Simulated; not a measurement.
# Simulated STM of Ta(100)-(2x1)-Ag, hollow site, part 3 of 3

What would an STM show on Ta(100)-(2x1)-Ag, hollow site at several biases?

Plane-wave DFT, LDA, built-in PAW (the session's first sound run).

So far, work function, upper face (eV): step 2 (relaxing the slab) 4.53; step 3 (band densities for the images) 4.52.

### 4. The same run with other settings

Level of this step: plane-wave DFT, LDA, built-in PAW; Tersoff-Hamann images.

A run with a changed input: it repeats the earlier run that gave the images with kpoints.mp_grid.grid from [10, 18, 1] to [3, 5, 1]; its output block differs too.

The input, input.yaml:

```yaml
crystal:
  lattice:
    - [6.62, 0.0, 0.0]
    - [0.0, 3.31, 0.0]
    - [0.0, 0.0, 25.8203067968]
  atoms:
    - { symbol: Ta, position: [0.0, 0.0, 0.3291982573] }
    - { symbol: Ta, position: [0.5, 0.0, 0.3291982573] }
    - { symbol: Ta, position: [0.25, 0.5, 0.3932950944] }
    - { symbol: Ta, position: [0.75, 0.5, 0.3932950944] }
    - { symbol: Ta, position: [0.0017344791, 0.0, 0.4544495232] }
    - { symbol: Ta, position: [0.4982655209, 0.0, 0.4544495232] }
    - { symbol: Ta, position: [0.25, 0.5, 0.5184094737] }
    - { symbol: Ta, position: [0.75, 0.5, 0.5171858872] }
    - { symbol: Ta, position: [-0.0066433916, 0.0, 0.5721422603] }
    - { symbol: Ta, position: [0.5066433916, 0.0, 0.5721422603] }
    - { symbol: Ag, position: [0.25, 0.5, 0.6341143446] }
kpoints:
  mp_grid: { grid: [3, 5, 1] }
hamiltonian:
  xc: lda
scf:
  occupations: { method: fermi_dirac, width: 0.05 }
  convergence: { dr2_threshold: 1.0e-09 }
  n_extra_bands: 23
efield:
  axis: 3
  dipole_correction: true
  ramp_position: 0.97
  ramp_width: 0.06
output:
  band_densities: [{ e_range: [-0.4, 0] }, { e_range: [0, 0.4] }]
  write_potential: true
  write_density: true
  volumetric_format: npy
```

The run is started by

```console
$ dft run input.yaml --threads 4 --pin off --max-ram 6144MiB --backend cpu --events-out ev --progress --plain --runs-dir out
```

Numbers of over 12 decimals in the logs are rounded to 6 here.

What it wrote:

```text
[...]
Crystal: 11 atoms, lattice volume = 565.780 Å³
Basis set: ecut = 420 eV, 11107 PW (Γ)
Bands: 98, of which v1, the nominal top of the filled ones, is band 75 counted from 1 (74 counted from 0)
Symmetry: 4 space group operations
[...]
k-points: 6 of 15
[...]
SCF iter   1: F=—  HF=-104276.299997 eV  |F-HF|=—  |Δ(HF+E_count)|=         —  Δρ=7.69e-3  dr2=3.49e0  ethr=1.77e-3  p=-0.036 e·Å  D=-1.14e-2 V/Å  ΔV_dip=0.30 eV  dr2_dipole=2.33e-1  V_vac-E_F(+/−)=4.71/4.41 eV  ⟨swp⟩=9.5  Hψ=2781  notcnv=0  defer=27
[...]
SCF iter  12: F=-104276.113829 eV  HF=-104276.113829 eV  |F-HF|=4.51e-10  |Δ(HF+E_count)|=  3.49e-10  Δρ=1.41e-7  dr2=4.48e-10  ethr=1.00e-12  p=-0.046 e·Å  D=-1.47e-2 V/Å  ΔV_dip=0.38 eV  dr2_dipole=4.37e-11  V_vac-E_F(+/−)=4.61/4.23 eV  ⟨swp⟩=16.7  Hψ=2027  notcnv=0
SCF 1 converged in 12 iterations: F = -104276.113829 eV  dr2 = 4.48e-10
[...]
SCF converged after 12 iterations
Free energy (F): -104276.113829 eV
[...]
Internal energy: -104276.038162 eV  (E = F + TS)
E sigma→0 (E₀):  -104276.075996 eV
Entropy (-TS):   -0.075667 eV (-6.879 meV/atom)
Fermi energy:    3.680671 eV
Dipole field:    D = -0.014700 V/Å  (p = -0.045961 e·Å, saw-weighted, corrected)
Work function:   Φ+ = 4.6055 eV   Φ− = 4.2259 eV
[...]
--- Band table (eV; the first three rows and the last of 6) ---
  k-point 0: bands = [... 71 lower, 3.6413, 3.9505, 4.1189, 4.1226, 4.1259, 4.2996, 4.3027, 4.5619, ... 19 higher]
  k-point 1: bands = [... 71 lower, 3.3659, 3.5161, 3.6920, 3.8254, 3.8658, 4.1290, 4.2428, 4.4036, ... 19 higher]
  k-point 2: bands = [... 71 lower, 3.1992, 3.2607, 3.3127, 3.4975, 3.9324, 4.4654, 4.5300, 4.6823, ... 19 higher]
  k-point 5: bands = [... 71 lower, 2.9683, 3.0250, 3.3532, 3.5002, 3.8189, 3.9502, 4.1373, 4.2980, ... 19 higher]
--- Band densities, each state counted as filled ---
  window                                       electrons  max residual (eV)  cut levels
  e_range: [-0.4, 0]                            3.733333             3.7e-6           0
  e_range: [0, 0.4]                             4.933333             2.2e-5           0
```

Wall time 13 s (4 threads of Arm Neoverse V2, shared host); peak memory 1.5 GiB.

```csv
quantity,this run,earlier run,difference
"work function, upper face (eV)",4.605,4.523,0.083
"work function, lower face (eV)",4.226,4.224,0.0016
dipole along the normal (e·Å),-0.04596,-0.03615,-0.0098
decay constant at -0.4 V (Å⁻¹),1.180,1.157,0.023
"corrugation at -0.4 V, setpoint from 3 Å (Å)",1.155,1.149,0.0059
decay constant at +0.4 V (Å⁻¹),1.170,1.147,0.023
"corrugation at +0.4 V, setpoint from 3 Å (Å)",1.540,1.052,0.49
```

What moves beyond 0.01 in its unit (for the dipole 0.5 % and 5e-5 e·Å, for corrugations under 0.1 Å a tenth of their size): dipole along the normal (-0.00981 e·Å), corrugation at +0.4 V, setpoint from 3 Å (+0.488 Å), work function, upper face (+0.0827 eV), decay constant at +0.4 V (+0.0231 Å⁻¹) and decay constant at -0.4 V (+0.0228 Å⁻¹).

The change shows in the results, which are not taken further.

### 5. Varying the input

Another changed input: it repeats the earlier run that gave the images with efield.dipole_correction from true to false and efield.amplitude to 0.1; its output block differs too.

Changes to input.yaml since step 4:

```diff
@@ -18,3 +18,3 @@
 kpoints:
-  mp_grid: { grid: [3, 5, 1] }
+  mp_grid: { grid: [10, 18, 1] }
 hamiltonian:
@@ -27,5 +27,6 @@
   axis: 3
-  dipole_correction: true
+  dipole_correction: false
   ramp_position: 0.97
   ramp_width: 0.06
+  amplitude: 0.1
 output:
```

What it wrote:

```text
[...]
Crystal: 11 atoms, lattice volume = 565.780 Å³
Basis set: ecut = 420 eV, 11107 PW (Γ)
Bands: 98, of which v1, the nominal top of the filled ones, is band 75 counted from 1 (74 counted from 0)
Symmetry: 4 space group operations
[...]
k-points: 60 of 180
[...]
SCF iter   1: F=—  HF=-104276.549153 eV  |F-HF|=—  |Δ(HF+E_count)|=         —  Δρ=1.14e-2  dr2=1.86e1  ethr=1.77e-3  p=-0.036 e·Å  V_vac-E_F(+/−)=5.84/3.46 eV  ⟨swp⟩=9.5  Hψ=28265  notcnv=0  defer=207
[...]
SCF iter  11: F=-104276.073048 eV  HF=-104276.073048 eV  |F-HF|=3.06e-10  |Δ(HF+E_count)|=   3.83e-9  Δρ=1.87e-7  dr2=3.46e-10  ethr=1.00e-12  p=0.183 e·Å  V_vac-E_F(+/−)=5.60/3.36 eV  ⟨swp⟩=16.1  Hψ=23089  notcnv=0
SCF 1 converged in 11 iterations: F = -104276.073048 eV  dr2 = 3.46e-10
[...]
SCF converged after 11 iterations
Free energy (F): -104276.073048 eV
[...]
Internal energy: -104275.985961 eV  (E = F + TS)
E sigma→0 (E₀):  -104276.029505 eV
Entropy (-TS):   -0.087086 eV (-7.917 meV/atom)
Fermi energy:    3.616363 eV
Dipole field:    D = 0.058406 V/Å  (p = 0.182617 e·Å, saw-weighted)
Work function:   not extracted (applied field tilts the vacuum); planar V_es + V_field profile in the machine report
[...]
--- Band table (eV; the first three rows and the last of 60) ---
  k-point 0: bands = [... 71 lower, 3.5422, 3.9061, 4.0641, 4.0672, 4.0691, 4.2512, 4.2544, 4.5103, ... 19 higher]
  k-point 1: bands = [... 71 lower, 3.5502, 3.7070, 4.0151, 4.0332, 4.0846, 4.1765, 4.1968, 4.4402, ... 19 higher]
  k-point 2: bands = [... 71 lower, 3.4546, 3.6139, 3.7476, 3.9052, 4.1317, 4.1860, 4.2581, 4.3024, ... 19 higher]
  k-point 59: bands = [... 71 lower, 3.0881, 3.1083, 3.4160, 3.4326, 3.7796, 3.8270, 4.0409, 4.2484, ... 19 higher]
--- Band densities, each state counted as filled ---
  window                                       electrons  max residual (eV)  cut levels
  e_range: [-0.4, 0]                            4.566667             5.4e-6           0
  e_range: [0, 0.4]                             4.555556             4.7e-5           0
```

The job ended after 2 min (4 threads; peak memory 3.7 GiB; 8.1 min of CPU time).

```csv
quantity,this run,earlier run,difference
dipole along the normal (e·Å),0.1826,-0.03615,0.22
decay constant at -0.4 V (Å⁻¹),1.217,1.157,0.060
"corrugation at -0.4 V, setpoint from 3 Å (Å)",1.117,1.149,-0.032
decay constant at +0.4 V (Å⁻¹),1.208,1.147,0.061
"corrugation at +0.4 V, setpoint from 3 Å (Å)",1.036,1.052,-0.016
```

The applied field differs between the two, so the dipoles differ in any case.

With the dipole correction off, the periodic images add a field of their own to the typed one.

Besides the dipole, what moves beyond 0.01 in its unit (for the dipole 0.5 % and 5e-5 e·Å, for corrugations under 0.1 Å a tenth of their size): decay constant at +0.4 V (+0.0614 Å⁻¹), decay constant at -0.4 V (+0.06 Å⁻¹), corrugation at -0.4 V, setpoint from 3 Å (-0.032 Å) and corrugation at +0.4 V, setpoint from 3 Å (-0.0159 Å).

These numbers are not those of the isolated slab.

### 6. What came out

| Property | Result |
| --- | --- |
| work function | 4.52 eV |
| filled states, sample bias -0.05 V, setpoint the mean density at 3 Å | corrugation 1.3 Å, highest over Ag |
| filled states, sample bias -0.05 V, setpoint the mean density at 4.5 Å | corrugation 0.81 Å, highest over Ag |
| filled states, sample bias -0.4 V, setpoint the mean density at 3 Å | corrugation 1.1 Å, highest over Ag |
| filled states, sample bias -0.4 V, setpoint the mean density at 4.5 Å | corrugation 0.75 Å, highest over Ag |
| filled states, sample bias -1.2 V, setpoint the mean density at 3 Å | corrugation 0.99 Å, highest over Ag |
| filled states, sample bias -1.2 V, setpoint the mean density at 4.5 Å | corrugation 0.65 Å, highest over Ag |
| empty states, sample bias +0.05 V, setpoint the mean density at 3 Å | corrugation 1.6 Å, highest over Ag |
| empty states, sample bias +0.05 V, setpoint the mean density at 4.5 Å | corrugation 0.95 Å, highest over Ag |
| empty states, sample bias +0.4 V, setpoint the mean density at 3 Å | corrugation 1.1 Å, highest over Ag |
| empty states, sample bias +0.4 V, setpoint the mean density at 4.5 Å | corrugation 0.64 Å, highest over Ag |
| empty states, sample bias +1.2 V, setpoint the mean density at 3 Å | corrugation 0.80 Å, highest over Ag |
| empty states, sample bias +1.2 V, setpoint the mean density at 4.5 Å | corrugation 0.52 Å, highest over Ag |

The bright spots lie over Ag in the filled states and over Ag in the empty states, with corrugations from 0.52 to 1.6 Å. Between 3 and 5 Å the density falls as exp(−2κz) with κ from 1.11 to 1.17 Å⁻¹, so the current drops by a factor of 9.1 to 10 per ångström. Windows of 0.1 eV or less hold few states of the mesh, so their images are sensitive to sampling. The Tersoff-Hamann model takes an s-wave tip and leaves out forces between tip and sample. The in-plane cell was held at the value typed in, not relaxed. Spin-orbit coupling is left out, which matters for the bands of elements this heavy.

[Logs are printed without paths, hosts, clocks, repeated set-up lines and the standing remarks that a program may print on its own settings, such as how far it seeks lower states.]

[Hosts, paths, dates, database ids (printed as entryN), source tags and the programs' standing remarks are cut or masked in the printed files.]
